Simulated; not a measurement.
## WO2 monolayer (2H): optical mode 6 A1' to A1 against strain, fitted and tested on a withheld row

System: WO2 monolayer (2H), 1 W and 2 O in the cell.

Method: DFT LDA, scalar-relativistic, plane waves, PAW; PAW set soft_1. Settings shared by all rows: cutoff 420 eV, 12×12×1 k-mesh. The width is clamped, so the contraction across the strain that a free sheet shows is left out. These are harmonic frequencies at zero temperature: anharmonic shifts, linewidths and thermal expansion are left out. Spin-orbit coupling is left out, which can matter for the heavy elements here. The starting cell was built on a prototype and not taken from a measurement. The PAW files were made for PBE; the program adapts parts of them to the functional of the run, but their partial waves stay those of PBE, an approximation that was not tested in this session. Only the zone centre was solved, so an instability at another wavevector cannot show here.

Optical modes are counted from below at rest and tracked from member to member by their patterns, and modes that stay within 0.3 cm⁻¹ of each other stand once; the cell is clamped and the atoms are relaxed.

The table, with one value held back:

```csv
strain (%),optical mode 6 A1' to A1 (cm⁻¹)
-3,734.88
-2,732.92
-1,731.11
0,?
1,727.81
2,726.35
3,724.99
4,723.74
5,722.58
```

**Question.** Choose a law, fit it, and give the withheld optical mode 6 A1' to A1 (strain = 0 %).

**Law.** A mode that keeps its pattern shifts smoothly with strain, linearly at first; a cubic holds the slope and its change. In symbols, ω = c0 + c1 x + c2 x² + c3 x³, x in %, with optical mode 6 A1' to A1 in cm⁻¹.

**Fit.** Least squares on 8 rows gives c0 = 729.399, c1 = -1.6411, c2 = 0.059458 and c3 = -7.8665e-4.

```csv
strain (%),computed,fit,computed − fit
-3,734.88,734.879,0.001
-2,732.92,732.925,-0.005
-1,731.11,731.100,0.010
1,727.81,727.817,-0.007
2,726.35,726.348,0.002
3,724.99,724.990,0.000
4,723.74,723.736,0.004
5,722.58,722.582,-0.002
```

At zero strain the mode shifts by -1.64 cm⁻¹, or -0.225 %, for each percent of strain.

**Prediction.** At strain = 0 % the law predicts 729.399 cm⁻¹. The computed value is 729.40 cm⁻¹, within one unit of its last digit of the prediction. The row lies between fitted rows, so this is an interpolation. The miss is of the size of the rounding of the printed values.

Wall times in the study that this comes from, which may hold more runs than are used here (LDA, WO2, 3 atoms, k-mesh 12×12×1, cutoff 420 eV), all on 4 threads of Arm Neoverse V2, shared host:

| run | runs | wall time |
| --- | --- | --- |
| cell relaxation | 2 | 7.7 to 13 s each |
| DFPT phonons | 9 | 23 to 33 s each |
| relaxation of atoms | 8 | 14 to 17 s each |

[Logs are printed without paths, hosts, clocks, repeated set-up lines and the standing remarks that a program may print on its own settings, such as how far it seeks lower states.]

[Hosts, paths, dates, database ids (printed as entryN), source tags and the programs' standing remarks are cut or masked in the printed files.]
